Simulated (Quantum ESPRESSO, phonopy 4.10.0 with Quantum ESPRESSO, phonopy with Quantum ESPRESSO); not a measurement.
# MoS2, 2 layers: zone-centre modes from displaced atoms, part 2 of 2

Is this structure of MoS2, 2 layers stable at the zone centre?

Quantum ESPRESSO 7.5; DFT PBEsol+D3, plane waves, GBRV ultrasoft pseudopotentials (first level; the others are named where they enter).

So far. Step 4 (Force constants by phonopy, Quantum ESPRESSO PBEsol+D3 …): The lowest optical mode at Γ lies at 27 cm⁻¹. The 3 lowest optical modes, in which whole layers slide or breathe, lie at 27 and 39 cm⁻¹.

**7. Force constants by phonopy, Quantum ESPRESSO LDA (own cell)**

Level of this step: DFT LDA, scalar-relativistic, plane waves, JTH PAW pseudopotentials (phonopy 4.10.0 with Quantum ESPRESSO).

Contents of phonons.py:

```python
import numpy as np
import phonopy

ph = phonopy.load('phonopy_disp.yaml', produce_fc=False, is_nac=False)
f = np.load('forces.npy')
ph.forces = f - f.mean(axis=1, keepdims=True)
ph.produce_force_constants()
ph.symmetrize_force_constants()
ph.run_qpoints([[0, 0, 0]])
print('THz', np.round(ph.qpoints.frequencies[0], 3))
ph.set_irreps([0, 0, 0], degeneracy_tolerance=0.05)
ph.show_irreps()
```

The run is started by

```sh
> python phonons.py
```

Output:

```text
THz [-0.    -0.     0.     0.746  0.746  1.175  8.672  8.672  8.711  8.711
 11.723 11.723 11.73  11.73  12.303 12.365 14.263 14.288]

-------------------------------
  Irreducible representations
-------------------------------
q-point: [0. 0. 0.]
Point group: -3m
Point group at q-point: -3m

Original rotation matrices:

     1         2         3         4         5         6
 --------  --------  --------  --------  --------  --------
  1  0  0  -1  0  0   0 -1  0   0  1  0  -1  1  0   1 -1  0
  0  1  0   0 -1  0   1 -1  0  -1  1  0  -1  0  0   1  0  0
  0  0  1   0  0 -1   0  0  1   0  0 -1   0  0  1   0  0 -1

     7         8         9        10        11        12
 --------  --------  --------  --------  --------  --------
  0  1  0   0 -1  0   1 -1  0  -1  1  0  -1  0  0   1  0  0
  1  0  0  -1  0  0   0 -1  0   0  1  0  -1  1  0   1 -1  0
  0  0 -1   0  0  1   0  0 -1   0  0  1   0  0 -1   0  0  1

Transformation matrix:

 1.000 -0.000  0.000
-0.000  1.000  0.000
 0.000  0.000  1.000

Rotation matrices after transformation matrix:

     E         i        C3        S6        C3        S6
 --------  --------  --------  --------  --------  --------
  1  0  0  -1  0  0   0 -1  0   0  1  0  -1  1  0   1 -1  0
  0  1  0   0 -1  0   1 -1  0  -1  1  0  -1  0  0   1  0  0
  0  0  1   0  0 -1   0  0  1   0  0 -1   0  0  1   0  0 -1

    C2'       sgd       C2'       sgd       C2'       sgd
 --------  --------  --------  --------  --------  --------
  0  1  0   0 -1  0   1 -1  0  -1  1  0  -1  0  0   1  0  0
  1  0  0  -1  0  0   0 -1  0   0  1  0  -1  1  0   1 -1  0
  0  0 -1   0  0  1   0  0 -1   0  0  1   0  0 -1   0  0  1

Character table:

  1 (  -0.000): Not found. Try adjusting tolerance value in IRREPS.
    ( 3,   0.0) ( 3, 180.0) ( 0,   0.0) ( 0,   0.0) ( 0,   0.0) ( 0,   0.0)
    ( 1, 180.0) ( 1,   0.0) ( 1, 180.0) ( 1,   0.0) ( 1, 180.0) ( 1,   0.0)

  4 (   0.746): Eg
    ( 2,   0.0) ( 2,   0.0) ( 1, 180.0) ( 1, 180.0) ( 1, 180.0) ( 1, 180.0)
    ( 0,   0.0) ( 0,   0.0) ( 0,   0.0) ( 0,   0.0) ( 0,   0.0) ( 0,   0.0)

  6 (   1.175): A1g
    ( 1,   0.0) ( 1,   0.0) ( 1,   0.0) ( 1,   0.0) ( 1,   0.0) ( 1,   0.0)
    ( 1,   0.0) ( 1,   0.0) ( 1,   0.0) ( 1,   0.0) ( 1,   0.0) ( 1,   0.0)

  7 (   8.672): Not found. Try adjusting tolerance value in IRREPS.
    ( 4,   0.0) ( 0,   0.0) ( 2, 180.0) ( 0,   0.0) ( 2, 180.0) ( 0,   0.0)
    ( 0,   0.0) ( 0,   0.0) ( 0,   0.0) ( 0,   0.0) ( 0,   0.0) ( 0,   0.0)

 11 (  11.723): Not found. Try adjusting tolerance value in IRREPS.
    ( 4,   0.0) ( 0,   0.0) ( 2, 180.0) ( 0,   0.0) ( 2, 180.0) ( 0,   0.0)
    ( 0,   0.0) ( 0,   0.0) ( 0,   0.0) ( 0,   0.0) ( 0,   0.0) ( 0,   0.0)

 15 (  12.303): A2u
    ( 1,   0.0) ( 1, 180.0) ( 1,   0.0) ( 1, 180.0) ( 1,   0.0) ( 1, 180.0)
    ( 1, 180.0) ( 1,   0.0) ( 1, 180.0) ( 1,   0.0) ( 1, 180.0) ( 1,   0.0)

 16 (  12.365): A1g
    ( 1,   0.0) ( 1,   0.0) ( 1,   0.0) ( 1,   0.0) ( 1,   0.0) ( 1,   0.0)
    ( 1,   0.0) ( 1,   0.0) ( 1,   0.0) ( 1,   0.0) ( 1,   0.0) ( 1,   0.0)

 17 (  14.263): Not found. Try adjusting tolerance value in IRREPS.
    ( 2,   0.0) ( 0,   0.0) ( 2,   0.0) ( 0,   0.0) ( 2,   0.0) ( 0,   0.0)
    ( 0,   0.0) ( 2,   0.0) ( 0,   0.0) ( 2,   0.0) ( 0,   0.0) ( 2,   0.0)
```

Numbers from this step:

```
highest optical zone-centre mode (no LO-TO term) : 476.6 cm⁻¹
lowest optical zone-centre mode                  : 24.89 cm⁻¹
```

No LO-TO term; unit eigenvectors of the mass-weighted matrix. Modes at Γ, with each element's share of the kinetic energy:

```csv
mode,frequency (cm⁻¹),Mo %,S %
1,0.0,60,40
2,0.0,60,40
3,0.0,60,40
4,24.9,60,40
5,24.9,60,40
6,39.2,60,40
7,289.3,0,100
8,289.3,0,100
9,290.6,0,100
10,290.6,0,100
11,391.1,40,60
12,391.1,40,60
13,391.3,40,60
14,391.3,40,60
15,410.4,0,100
16,412.4,0,100
17,475.8,40,60
18,476.6,40,60
```

The highest optical mode goes from 475.2 cm⁻¹ in the first level to 476.6 cm⁻¹, in a cell 0.4 % smaller. The 3 lowest optical modes, in which whole layers slide or breathe, lie at 25 and 39 cm⁻¹.

**8. The two compared: Quantum ESPRESSO PBEsol+D3 GBRV ultrasoft 40 (own cell) and Quantum ESPRESSO LDA JTH PAW 40 (own cell)**

Modes are matched by rank at each shared wavevector, so modes of unlike symmetry can be paired where their order differs.

Worked out from the results:

```yaml
root_mean_square_difference: 1.9 cm⁻¹
largest_difference: 3.39 cm⁻¹
```

The 12 of 15 modes that differ most. Frequencies side by side:

```csv
q (reciprocal lattice),mode,Quantum ESPRESSO PBEsol+D3 GBRV ultrasoft 40 (own cell) (cm⁻¹),Quantum ESPRESSO LDA JTH PAW 40 (own cell) (cm⁻¹)
0 0 0,4,26.95,24.89
0 0 0,5,26.95,24.89
0 0 0,7,287.6,289.3
0 0 0,8,287.6,289.3
0 0 0,9,289,290.6
0 0 0,11,389.4,391.1
0 0 0,12,389.4,391.1
0 0 0,13,389.4,391.3
0 0 0,14,389.4,391.3
0 0 0,15,407,410.4
0 0 0,16,410,412.4
0 0 0,17,474,475.8
```

The largest difference on the solved modes is 3.4 cm⁻¹, 0.71 % of the first level's highest frequency, between 407 and 410 cm⁻¹ as paired by rank.

**9. All levels side by side**

Results and cost are set side by side.

Optical modes at the zone centre, no LO-TO term; the CPU times of displaced-cell rows hold their relaxation where they had one. Levels:

```csv
level,volume (Å³/atom),highest (cm⁻¹),median (cm⁻¹),lowest optical (cm⁻¹),imaginary modes,CPU time (s)
Quantum ESPRESSO PBEsol+D3 GBRV ultrasoft 40 (own cell),34.3,475.2,389.4,26.9,0,4384
Quantum ESPRESSO LDA JTH PAW 40 (own cell),34.16,476.6,391.1,24.9,0,2657
```

The highest mode spans 475.2 to 476.6 cm⁻¹ over the rows.

**10. Results**

```yaml
space_group_after_relaxation: P-3m1
highest_and_lowest_optical_mode_quantum_espresso_pbesol_d3_gbrv_ultrasoft_40_own_cell: 475 and 27 cm⁻¹
highest_and_lowest_optical_mode_quantum_espresso_lda_jth_paw_40_own_cell: 477 and 25 cm⁻¹
highest_optical_zone_centre_mode_no_lo_to_term_first_level: 475.2 cm⁻¹
```

In words: With Quantum ESPRESSO PBEsol+D3 the optical modes of MoS2 at the zone centre run from 27 to 475 cm⁻¹, so it is stable at Γ. Each in its own relaxed cell, Quantum ESPRESSO LDA JTH PAW 40 misses Quantum ESPRESSO PBEsol+D3 GBRV ultrasoft 40 by 0.40 % of its highest frequency (root mean square). The rigid-layer modes lie at 27 and 39 cm⁻¹ with PBEsol+D3; 25 and 39 cm⁻¹ with LDA. The shear modes among them rest on in-plane shifts of a few thousandths of an Å and are less sure than the breathing modes. Where modes are paired by rank, a crossing of modes can hide larger changes than these shares show. No row of the table has an imaginary mode at the zone centre; other wavevectors were not solved. These are harmonic frequencies at zero temperature: anharmonic shifts and linewidths and thermal expansion are left out. The sheet is repeated along c with vacuum between and no cut of the Coulomb interaction. The slab follows the bulk's usual stacking. Volumes include the vacuum, so their changes are changes of area. Without a dispersion term the binding between layers is left to the functional's own error: LDA binds by chance, gradient-corrected functionals hardly bind.

Measured cost of this study's runs, whether or not they are used above (Quantum ESPRESSO, MoS2, 6 atoms, k-mesh 9×9×1), all on 8 threads of AMD EPYC 7B13 (Zen 3), shared host:

| run | level | supercell | wall time |
| --- | --- | --- | --- |
| relax cell and atoms | PBEsol+D3 | – | 5.8 min |
| forces on displaced supercells | PBEsol+D3 | 1×1×1 | 3.4 min |
| forces on displaced supercells | LDA | 1×1×1 | 2.7 min |

[Host names and launcher messages were left out of these logs when they were recorded.]

[Logs are printed without paths, hosts, clocks, repeated set-up lines and the standing remarks that a program may print on its own settings, such as how far it seeks lower states.]

[Hosts, paths, dates, database ids (printed as entryN), source tags and the programs' standing remarks are cut or masked in the printed files.]
